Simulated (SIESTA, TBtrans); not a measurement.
# Green-function transport: 21 atomic layers of ZnSe(001), Se-terminated, between Au(100) leads (relaxed at zero bias, lead layers held), part 2 of 3

Which level of theory is enough for the transmission of 21 atomic layers of ZnSe(001), Se-terminated, between Au(100) leads (relaxed at zero bias, lead layers held)? The current runs along the third cell vector; the first and last atoms are layers of the leads.

SIESTA 5.4.2 and TBtrans 5.4.2; PBE, numerical atomic orbitals (DZP), PseudoDojo norm-conserving files converted to PSML; other levels are named step by step (the session's first sound run).

So far. Step 2 (Relaxing the channel): The path lists 8 of the run's 9 geometries; the energy of the last one is missing from the table. From the first geometry to the last the energy changes by -0.821 eV. Step 3 (The electrode): SIESTA lists orbital radii in bohr. The longest on the lead's atoms, 6.13 bohr, is 3.24 Å, so two such orbitals overlap up to 6.49 Å; the nearest atoms of layers two apart are 10.63 Å apart. The projectors of the pseudopotentials let the Hamiltonian reach a little farther than the overlap.

## 4. The junction at zero bias, case PBE, DZP, periodic

This step: PBE, numerical atomic orbitals (DZP), PseudoDojo norm-conserving files converted to PSML; periodic run of the junction (SIESTA 5.4.2).

System of this step: 21 atomic layers of ZnSe(001), Se-terminated, between Au(100) leads as built, then relaxed. The cell holds 47 atoms: 26 Au, 11 Se and 10 Zn. Cell: a = 4.170 Å, b = 4.170 Å, c = 56.251 Å, α = 90.0°, β = 90.0°, γ = 90.0°. Regions: left electrode layer, 8 atoms (8 Au); scattering region, 31 atoms (10 Au, 11 Se and 10 Zn); right electrode layer, 8 atoms (8 Au). The structure's axis is c.

The junction runs as a periodic cell, and its Hamiltonian is saved for the transmission.

DEV.fdf reads:

```
SystemLabel DEV
NumberOfAtoms 47
NumberOfSpecies 3
%block ChemicalSpeciesLabel
  1 79 Au
  2 34 Se
  3 30 Zn
%endblock ChemicalSpeciesLabel
LatticeConstant 1.0 Ang
%block LatticeVectors
  4.170000 0.000000 0.000000
  0.000000 4.170000 0.000000
  0.000000 0.000000 56.251032
%endblock LatticeVectors
AtomicCoordinatesFormat Ang
%block AtomicCoordinatesAndAtomicSpecies
  0.000000 0.000000 1.042500 1
  2.085000 2.085000 1.042500 1
  2.085000 0.000000 3.127500 1
  0.000000 2.085000 3.127500 1
  0.000000 0.000000 5.212500 1
  2.085000 2.085000 5.212500 1
  2.085000 0.000000 7.297500 1
  0.000000 2.085000 7.297500 1
  -0.000000 0.000000 9.306799 1
  2.085000 2.085000 9.301787 1
  2.085000 0.000000 11.232994 1
  -0.000000 2.085000 11.411592 1
  -0.000000 0.000000 13.266888 2
  2.085000 0.000000 14.632809 3
  2.085000 2.085000 15.969897 2
  -0.000000 2.085000 17.330635 3
  -0.000000 -0.000000 18.702480 2
  2.085000 0.000000 20.095274 3
  2.085000 2.085000 21.491738 2
  0.000000 2.085000 22.892611 3
  0.000000 -0.000000 24.292522 2
  2.085000 -0.000000 25.691036 3
  2.085000 2.085000 27.090053 2
  0.000000 2.085000 28.486786 3
  0.000000 -0.000000 29.882557 2
  2.085000 -0.000000 31.276787 3
  2.085000 2.085000 32.674905 2
  0.000000 2.085000 34.068948 3
  0.000000 -0.000000 35.457657 2
  2.085000 0.000000 36.831277 3
  2.085000 2.085000 38.200435 2
  0.000000 2.085000 39.541793 3
  0.000000 -0.000000 40.914798 2
  2.085000 0.000000 42.777694 1
  0.000000 2.085000 42.948127 1
  -0.000000 0.000000 44.886603 1
  2.085000 2.085000 44.898189 1
  2.085000 0.000000 46.926985 1
  -0.000000 2.085000 46.926820 1
  0.000000 0.000000 48.953532 1
  2.085000 2.085000 48.953532 1
  2.085000 0.000000 51.038532 1
  0.000000 2.085000 51.038532 1
  0.000000 0.000000 53.123532 1
  2.085000 2.085000 53.123532 1
  2.085000 0.000000 55.208532 1
  0.000000 2.085000 55.208532 1
%endblock AtomicCoordinatesAndAtomicSpecies
XC.Functional GGA
XC.Authors PBE
PAO.BasisSize DZP
PAO.EnergyShift 0.01 Ry
PAO.SplitNorm 0.15
Mesh.Cutoff 300 Ry
ElectronicTemperature 300 K
Spin non-polarized
MaxSCFIterations 200
SCF.MustConverge true
SCF.DM.Tolerance 0.0001
SCF.H.Tolerance 0.001 eV
SCF.Mixer.Method Pulay
SCF.Mixer.Weight 0.05
SCF.Mixer.History 10
WriteMullikenPop 1
%block kgrid.MonkhorstPack
  6 0 0 0.0
  0 6 0 0.0
  0 0 2 0.0
%endblock kgrid.MonkhorstPack
%block TS.Elecs
  Left
  Right
%endblock TS.Elecs
%block TS.Elec.Left
  HS ELEC.TSHS
  DM-init bulk
  chemical-potential Left
  semi-inf-direction -A3
  electrode-position 1
  bulk true
  Eta 0.0001 eV
  Out-of-core true
  tbt.Out-of-core false
%endblock TS.Elec.Left
%block TS.Elec.Right
  HS ELEC.TSHS
  DM-init bulk
  chemical-potential Right
  semi-inf-direction +A3
  electrode-position end -1
  bulk true
  Eta 0.0001 eV
  Out-of-core true
  tbt.Out-of-core false
%endblock TS.Elec.Right
%block TS.ChemPots
  Left
  Right
%endblock TS.ChemPots
%block TS.ChemPot.Left
  mu V/2
  contour.eq
    begin
      C-Left
      T-Left
    end
%endblock TS.ChemPot.Left
%block TS.Contour.C-Left
  part circle
  from -150.0 eV + V/2 to -10 kT + V/2
  points 40
  method g-legendre
%endblock TS.Contour.C-Left
%block TS.Contour.T-Left
  part tail
  from prev to inf
  points 10
  method g-fermi
%endblock TS.Contour.T-Left
%block TS.ChemPot.Right
  mu -V/2
  contour.eq
    begin
      C-Right
      T-Right
    end
%endblock TS.ChemPot.Right
%block TS.Contour.C-Right
  part circle
  from -150.0 eV - V/2 to -10 kT - V/2
  points 40
  method g-legendre
%endblock TS.Contour.C-Right
%block TS.Contour.T-Right
  part tail
  from prev to inf
  points 10
  method g-fermi
%endblock TS.Contour.T-Right
TS.Elecs.Neglect.Principal true
TS.Contours.Eq.Pole 2.5 eV
%block TS.Contours.nEq
  neq
%endblock TS.Contours.nEq
%block TS.Contour.nEq.neq
  part line
  from -|V|/2 - 5 kT to |V|/2 + 5 kT
  delta 0.02 eV
  method mid-rule
%endblock TS.Contour.nEq.neq
Diag.ParallelOverK true
SaveElectrostaticPotential true
DM.UseSaveDM true
SolutionMethod diagon
TS.HS.Save true
```

Started as:

```
OMP_NUM_THREADS=1 mpirun -n 4 siesta DEV.fdf > periodic.scf0.out
```

What it wrote:

```text
[set-up: chosen lines alone; mixer, timer, moment and ruler lines and repeats of a warning are left out throughout]
                           *  WELCOME TO SIESTA  *
reinit: Reading from file DEV.fdf
reinit: System Label: DEV
Semicore shell(s) with  8 electrons included in the valence for Au
Semicore shell(s) with 10 electrons included in the valence for Se
Semicore shell(s) with  8 electrons included in the valence for Zn
# WARNING: This information might be incomplete!
siesta: System type = bulk
initatomlists: Number of atoms, orbitals, and projectors:     47   882  1028
redata: Spin configuration                          = none
redata: Mesh Cutoff                                 =   300.0000 Ry
redata: Max. number of SCF Iter                     =      200
Total number of electrons:   870.000000
siesta: k-grid: Number of k-points = 46
Attempting to read DM from file... Failed...
InitMesh: MESH = 48 x 48 x 600 = 1382400
InitMesh: Mesh cutoff (required, used) =   300.000   314.444 Ry
[...]
iscf     Eharris(eV)        E_KS(eV)     FreeEng(eV)     dDmax    Ef(eV) dHmax(eV)
   scf:    1  -196943.471706  -197597.843488  -197597.868434  1.928577  0.438708 89.592255
   scf:    2  -136984.046983  -178138.632894  -178138.779694  5.128847  0.499778**********
   scf:    3  -198487.582239  -197732.257226  -197732.284053  5.059802  0.090977 54.410776
   scf:    4  -197738.194197  -197798.634925  -197798.666000  0.255677 -0.084465 50.404849
   scf:    5  -197729.795189  -197800.011555  -197800.030661  0.232282 -0.290076 66.285686
   scf:    6  -197927.335765  -197894.311159  -197894.335788  0.297038 -0.652489 20.841935
   scf:    7  -197976.921064  -197948.091869  -197948.110607  0.305453 -1.502882 17.022800
   scf:    8  -197967.209024  -197959.417050  -197959.431680  0.140757 -1.787515  9.438077
   scf:    9  -197958.557809  -197961.555873  -197961.566879  0.172127 -2.079928  4.923216
   scf:   10  -197963.259416  -197962.876503  -197962.887652  0.082495 -1.921944  2.430519
   scf:   11  -197962.152195  -197962.774414  -197962.786958  0.056940 -1.971277  3.693271
   scf:   12  -197962.922368  -197963.059041  -197963.070911  0.048862 -2.037053  2.111042
   scf:   13  -197963.117265  -197963.152482  -197963.164599  0.026200 -2.004867  1.158200
   scf:   14  -197963.137493  -197963.172946  -197963.185570  0.021745 -2.062790  0.734239
   scf:   15  -197963.199357  -197963.193878  -197963.206386  0.011395 -2.033482  0.450378
   scf:   16  -197963.202540  -197963.200335  -197963.212780  0.006098 -2.048898  0.302389
   scf:   17  -197963.204759  -197963.205351  -197963.217719  0.006715 -2.047305  0.319835
   scf:   18  -197963.208342  -197963.207552  -197963.219864  0.002354 -2.050263  0.126838
   scf:   19  -197963.206329  -197963.207351  -197963.219664  0.001710 -2.048381  0.258407
   scf:   20  -197963.209337  -197963.208842  -197963.221063  0.002678 -2.049398  0.054870
   scf:   21  -197963.209046  -197963.208963  -197963.221163  0.000683 -2.048645  0.035068
   scf:   22  -197963.209000  -197963.208990  -197963.221183  0.000548 -2.047768  0.021477
   scf:   23  -197963.209075  -197963.209040  -197963.221230  0.000569 -2.046695  0.016969
   scf:   24  -197963.209067  -197963.209055  -197963.221248  0.000193 -2.046226  0.007585
   scf:   25  -197963.209079  -197963.209068  -197963.221257  0.000149 -2.045760  0.007426
   scf:   26  -197963.209074  -197963.209072  -197963.221262  0.000114 -2.045651  0.006075
   scf:   27  -197963.209085  -197963.209079  -197963.221266  0.000132 -2.045242  0.002071
   scf:   28  -197963.209080  -197963.209080  -197963.221267  0.000053 -2.045110  0.000924
SCF Convergence by DM+H criterion
max |DM_out - DM_in|         :     0.0000526441
max |H_out - H_in|      (eV) :     0.0009240045
SCF cycle converged after 28 iterations
[...]
siesta: E_KS(eV) =          -197963.2091
[...]
Max    0.373474    constrained
[...]
siesta: Final energy (eV):
siesta:  Band Struct. =  -31091.724417
siesta:       Kinetic =   78848.607434
siesta:       Hartree =  196151.672617
siesta:         Edftu =       0.000000
siesta:       Eso     =       0.000000
siesta:    Ext. field =       0.000000
siesta:         Exch. =  -30034.149889
siesta:         Corr. =   -1763.821370
siesta:     Bulk bias =       0.000000
siesta:   Exch.-corr. =  -31797.971259
siesta:  Ion-electron = -477022.948800
siesta:       Ion-ion =   35857.430928
siesta:       Ekinion =       0.000000
siesta: D3 dispersion =       0.000000
siesta:         Total = -197963.209080
siesta:         Fermi =      -2.045110
[...]
WARNING: BASIS_ENTHALPY and BASIS_HARRIS_ENTHALPY files are deprecated. They will be removed in future releases.
[...]
Job completed
Job completed
```

Elapsed: 16 min, on 4 MPI ranks of Arm Neoverse V2, shared host; peak memory 1.5 GiB.

This step gave:

| Item | Value |
| --- | --- |
| free energy | -197963.2213 eV |
| Fermi energy | -2.045 eV |
| orbitals | 882 |
| lead step | -0.02697 eV |

This run is periodic; the leads' self-energies come in only at the next step. Counted from each run's Fermi level, the end layer's on-site energies lie 0.027 eV from those of the bulk electrode, a small step on average.

## 5. Transmission at zero bias, case PBE, DZP, periodic

This step: PBE, numerical atomic orbitals (DZP), PseudoDojo norm-conserving files converted to PSML; Hamiltonian of the periodic cell between leads' self-energies (TBtrans 5.4.2).

T(E) comes from the Green function of the saved Hamiltonian with both leads attached, energy by energy.

TBT.fdf reads:

```
TS.Voltage 0 eV
TBT.HS DEV.TSHS
%block TBT.k
  8 0 0 0.0
  0 8 0 0.0
  0 0 1 0.0
%endblock TBT.k
%block TBT.Contour.line
  from -1.02 eV to 1.02 eV
  delta 0.04 eV
  method mid-rule
%endblock TBT.Contour.line
TBT.T.Bulk true
TBT.DOS.Gf true
TBT.T.Eig 3
TBT.Elecs.Eta 0.0001 eV
%include DEV.fdf
```

Started as:

```
OMP_NUM_THREADS=1 mpirun -n 4 tbtrans TBT.fdf > periodic.tbt0.out
```

What it wrote:

```text
[set-up: chosen lines alone; mixer, timer, moment and ruler lines and repeats of a warning are left out throughout]
                           *  WELCOME TO TBtrans  *
reinit: Reading from file TBT.fdf
reinit: System Label: DEV
tbt: Number of transport k-points = 34
tbt: Electronic temperature (reference)             =  300.0000 K
tbt: No applied bias
tbt:           >> Electrodes <<
tbt: >> Left
tbt:   Chemical shift                               =    0.000000 eV
tbt:   Electronic temperature                       =  300.000000 K
tbt:   Electrode self-energy imaginary Eta          =  0.1000E-03 eV
tbt: >> Right
tbt:   Chemical shift                               =    0.000000 eV
tbt:   Electronic temperature                       =  300.000000 K
tbt:   Electrode self-energy imaginary Eta          =  0.1000E-03 eV
ts:              >> TBtrans contour <<
 Left principal cell is perfect!
 Right principal cell is perfect!
Region (31): [A]-device
  [ 9 -- 39 ]
  [ 1 -- 8 ]
  [ 9 -- 14 ]
  [ 40 -- 47 ]
  [ 34 -- 39 ]
Region (7): [TRI] device region
tbt: [memory] sum of electrode and sparse: 11.306 MB
tbt: Estimated file size of DEV.TBT.nc: 5.883 MB
[...]
Currents (ensure entire Fermi function window):
Left -> Right, V [V] / I [A]:  0.00000     V /  0.00000     A
Left -> Right, V [V] / P [W]:  0.00000     V /  0.00000     W
```

Wall time 2.6 min (4 MPI ranks); peak memory 0.23 GiB.

Numbers from this step:

```yaml
transmission_at_the_fermi_level: 4.90e-4
open_channels_of_the_lead: 1.827
conductance: 5.04e-4 G₀
conductance_per_area: 2.25e11 S/m²
thermopower: -24.63 μV/K
```

One spin. Transmission against energy, zero at the Fermi level:

```csv
energy (eV),transmission
-1.000,0.00632
-0.920,0.00355
-0.800,0.00175
-0.720,0.00105
-0.600,6.0e-4
-0.520,4.6e-4
-0.440,3.9e-4
-0.320,3.3e-4
-0.240,3.3e-4
-0.160,3.5e-4
-0.040,4.4e-4
0.000,4.9e-4
0.040,5.6e-4
0.160,9.8e-4
0.240,0.00167
0.320,0.00333
0.440,0.0116
0.520,0.0152
0.600,0.0102
0.720,0.00622
0.800,0.00580
0.920,0.00777
1.000,0.0129
```

At the mean Fermi level; k in fractions of b1, b2. Transmission by k:

```csv
k1,k2,weight,t
-0.375,0,0.03125,3.85e-6
-0.25,0,0.03125,3.47e-6
-0.125,0,0.03125,6.98e-7
0,0,0.01562,0.03131
0.5,0,0.01562,5.49e-6
-0.375,0.125,0.03125,7.45e-9
-0.25,0.125,0.03125,2.01e-8
-0.125,0.125,0.03125,2.03e-8
0,0.125,0.03125,7.05e-7
0.125,0.125,0.03125,2.03e-8
0.25,0.125,0.03125,2.01e-8
0.375,0.125,0.03125,7.45e-9
0.5,0.125,0.03125,4.11e-9
-0.375,0.25,0.03125,3.52e-11
-0.25,0.25,0.03125,3.47e-14
-0.125,0.25,0.03125,1.94e-8
0,0.25,0.03125,3.41e-6
0.125,0.25,0.03125,1.94e-8
0.25,0.25,0.03125,3.47e-14
0.375,0.25,0.03125,3.52e-11
0.5,0.25,0.03125,7.79e-11
-0.375,0.375,0.03125,3.09e-10
-0.25,0.375,0.03125,3.60e-11
-0.125,0.375,0.03125,8.00e-9
0,0.375,0.03125,3.90e-6
0.125,0.375,0.03125,8.00e-9
0.25,0.375,0.03125,3.60e-11
0.375,0.375,0.03125,3.09e-10
0.5,0.375,0.03125,6.93e-10
-0.375,0.5,0.03125,6.86e-10
-0.25,0.5,0.03125,7.57e-11
-0.125,0.5,0.03125,3.81e-9
0,0.5,0.01562,4.87e-6
0.5,0.5,0.01562,1.93e-16
```

Mulliken DOS an atom, one spin over height of the atomic layer and energy from the Fermi level.

log10 of the mean of each cell in states/eV. Values, 12 rows by 16 columns:
```
-0.9 -1.0 -1.5 -2.0 -2.2 -2.5 -2.6 -2.6 -2.6 -2.5 -2.3 -2.1 -1.7 -1.2 -1.0 -0.9
-0.9 -1.0 -1.5 -2.1 -2.4 -2.7 -2.9 -2.9 -2.9 -2.8 -2.6 -2.2 -1.7 -1.2 -0.9 -0.8
-0.9 -1.0 -1.5 -2.1 -2.4 -2.6 -2.7 -2.7 -2.6 -2.6 -2.6 -2.2 -1.7 -1.2 -0.9 -0.9
-0.9 -1.0 -1.5 -2.1 -2.4 -2.5 -2.6 -2.6 -2.5 -2.5 -2.5 -2.2 -1.7 -1.2 -0.9 -0.9
-0.9 -1.0 -1.5 -2.1 -2.5 -2.9 -3.1 -3.2 -3.1 -3.0 -2.8 -2.3 -1.7 -1.2 -0.9 -0.9
-0.9 -1.0 -1.5 -2.1 -2.6 -3.0 -3.4 -3.5 -3.4 -3.2 -2.9 -2.3 -1.7 -1.2 -0.9 -0.9
-0.9 -0.9 -1.5 -2.1 -2.6 -3.1 -3.4 -3.6 -3.5 -3.3 -2.9 -2.3 -1.6 -1.1 -0.9 -0.8
-0.9 -0.8 -1.5 -2.0 -2.5 -3.0 -3.4 -3.6 -3.5 -3.2 -2.8 -2.2 -1.6 -1.1 -0.9 -0.9
-0.6 -0.2 -1.0 -1.6 -2.1 -2.6 -3.2 -3.5 -3.4 -3.1 -2.6 -2.0 -1.4 -0.7 -0.7 -0.8
-0.7 -0.4 -1.2 -1.7 -2.0 -2.4 -2.9 -3.2 -3.1 -2.7 -2.3 -1.8 -1.3 -0.6 -0.6 -0.9
-0.8 -0.6 -1.2 -1.7 -1.9 -2.2 -2.4 -2.6 -2.6 -2.4 -2.1 -1.7 -1.3 -0.8 -0.7 -0.9
-0.8 -0.6 -1.2 -1.7 -2.0 -2.2 -2.4 -2.5 -2.6 -2.4 -2.2 -1.7 -1.2 -0.8 -0.7 -0.9
```
Columns: height of the atomic layer (Å) from 9.30 to 46.9 (not evenly spaced); rows upwards: energy from the Fermi level (eV) from -1 to 1.

One spin. The open channels of the lead by energy, zero at the Fermi level:

```csv
energy (eV),open channels of the lead
-1.000,1.58
-0.920,1.58
-0.880,1.58
-0.800,1.70
-0.720,1.70
-0.640,1.76
-0.600,1.76
-0.520,1.76
-0.440,1.76
-0.360,1.76
-0.320,1.70
-0.240,1.70
-0.160,1.83
-0.120,1.83
-0.040,1.83
0.000,1.83
0.040,1.83
0.120,1.83
0.160,2.01
0.240,2.01
0.320,2.01
0.360,2.01
0.440,2.01
0.520,2.01
0.600,2.01
0.640,1.89
0.720,2.01
0.800,2.14
0.880,2.14
0.920,2.14
1.000,1.89
```

One spin; device region. The density of states, device by energy, zero at the Fermi level; read off at these points:

```csv
energy (eV),"density of states, device (states/eV)"
-1.000,2.82
-0.960,2.68
-0.880,2.33
-0.840,2.57
-0.800,2.31
-0.720,2.41
-0.680,3.40
-0.640,2.40
-0.560,4.28
-0.520,3.14
-0.440,6.26
-0.400,2.12
-0.360,1.89
-0.280,1.58
-0.240,1.56
-0.200,2.13
-0.120,1.79
-0.080,1.75
-0.040,1.72
0.000,1.69
0.040,1.66
0.080,1.63
0.120,1.61
0.200,1.67
0.240,1.68
0.280,1.68
0.360,1.68
0.400,1.68
0.440,1.69
0.520,1.67
0.560,1.65
0.640,1.55
0.680,1.73
0.720,1.74
0.800,1.71
0.840,1.69
0.880,1.66
0.960,1.46
1.000,1.55
```

Eigenchannel transmission against energy, zero at the Fermi level:

```csv
energy (eV),channel 1,channel 2
-1.000,0.00631,3.6e-6
-0.960,0.00472,2.8e-6
-0.880,0.00274,1.8e-6
-0.840,0.00234,1.5e-6
-0.800,0.00175,1.2e-6
-0.720,0.00105,8.7e-7
-0.680,9.1e-4,7.5e-7
-0.640,7.0e-4,6.6e-7
-0.560,5.2e-4,5.3e-7
-0.520,4.6e-4,4.8e-7
-0.440,3.9e-4,4.0e-7
-0.400,3.6e-4,3.6e-7
-0.360,3.4e-4,3.3e-7
-0.280,3.3e-4,2.9e-7
-0.240,3.3e-4,2.7e-7
-0.200,3.4e-4,2.5e-7
-0.120,3.7e-4,2.2e-7
-0.080,4.0e-4,2.1e-7
-0.040,4.4e-4,2.0e-7
0.000,4.9e-4,1.9e-7
0.040,5.6e-4,1.8e-7
0.080,6.6e-4,1.8e-7
0.120,7.9e-4,1.7e-7
0.200,0.00126,1.7e-7
0.240,0.00167,1.7e-7
0.280,0.00231,1.6e-7
0.360,0.00502,1.6e-7
0.400,0.00775,1.7e-7
0.440,0.0116,1.7e-7
0.520,0.0152,1.8e-7
0.560,0.0128,1.9e-7
0.640,0.00824,2.1e-7
0.680,0.00697,2.2e-7
0.720,0.00622,2.4e-7
0.800,0.00580,2.8e-7
0.840,0.00605,3.1e-7
0.880,0.00666,3.5e-7
0.960,0.00966,4.4e-7
1.000,0.0129,5.1e-7
```

The conductance is 5.0e-4 G0. At the Fermi level one eigenchannel carries it, with T = 4.9e-4 (means over the transverse mesh). The thermopower is negative, since T(E) rises through the Fermi level. A single transverse k-point gives 100 % of T at the Fermi level, so the value hangs on the mesh. By hand: With G0 = 2e²/h = 77.48 µS, G = 5.0e-4 × 77.48 µS = 0.0391 µS, a resistance of 25.6 MΩ a cell. Mott's formula S = −(π²k²T/3e) d ln T/dE has the factor 7.33 µV/K × eV at 300 K; T(−0.05 eV) = 4.27e-4 and T(+0.05 eV) = 5.86e-4 give a slope of 3.16 per eV and S ≈ -23.1 µV/K, against -24.6 from the full integral. Per area that is a resistance of 4.45 Ω µm². The largest transmission lies at normal incidence, 0.031.

## 6. Self-consistent junction, 0 V, case basis SZP

This step: PBE, numerical atomic orbitals (SZP), PseudoDojo norm-conserving files converted to PSML; periodic run of the junction (SIESTA 5.4.2).

Changed here: basis SZP. A smaller basis is cheaper as a rule and a larger one more complete; the conductance shows what that is worth. The electrode was run again at this level first.

DEV.fdf, as its differences from that of step 4:

```diff
@@ -66,3 +66,3 @@
 XC.Authors PBE
-PAO.BasisSize DZP
+PAO.BasisSize SZP
 PAO.EnergyShift 0.01 Ry
```

Started as:

```
OMP_NUM_THREADS=1 mpirun -n 4 siesta DEV.fdf > szp.scf0.out
```

What it wrote:

```text
[...]
initatomlists: Number of atoms, orbitals, and projectors:     47   622  1028
siesta: k-grid: Number of k-points = 46
Attempting to read DM from file... Failed...
InitMesh: MESH = 48 x 48 x 600 = 1382400
[...]
iscf     Eharris(eV)        E_KS(eV)     FreeEng(eV)     dDmax    Ef(eV) dHmax(eV)
[...]
scf:   25  -197943.499858  -197943.499853  -197943.509783  0.000120 -1.827392  0.002233
   scf:   26  -197943.499856  -197943.499855  -197943.509785  0.000051 -1.827423  0.001671
   scf:   27  -197943.499857  -197943.499856  -197943.509786  0.000044 -1.827452  0.001189
   scf:   28  -197943.499856  -197943.499856  -197943.509786  0.000016 -1.827524  0.000947
[...]
SCF Convergence by DM+H criterion
max |DM_out - DM_in|         :     0.0000158056
max |H_out - H_in|      (eV) :     0.0009471907
SCF cycle converged after 28 iterations
siesta:         Total = -197943.499856
siesta:         Fermi =      -1.827524
Job completed
```

Wall time 6 min (4 MPI ranks); peak memory 1.3 GiB.

This step gave:

| Quantity | Value |
| --- | --- |
| free energy | -197943.5098 eV |
| Fermi energy | -1.828 eV |
| orbitals | 622 |
| lead step | -0.02344 eV |

Counted from each run's Fermi level, the end layer's on-site energies lie 0.023 eV from those of the bulk electrode, a small step on average. The largest force on an atom between the electrode layers is 0.45 eV/Å.

[end of part 2 of 3]

[Logs are printed without paths, hosts, clocks, repeated set-up lines and the standing remarks that a program may print on its own settings, such as how far it seeks lower states.]

[Hosts, paths, dates, database ids (printed as entryN), source tags and the programs' standing remarks are cut or masked in the printed files.]

[The hand estimate by Mott's formula is printed only where it lies within 25 % of the full integral.]
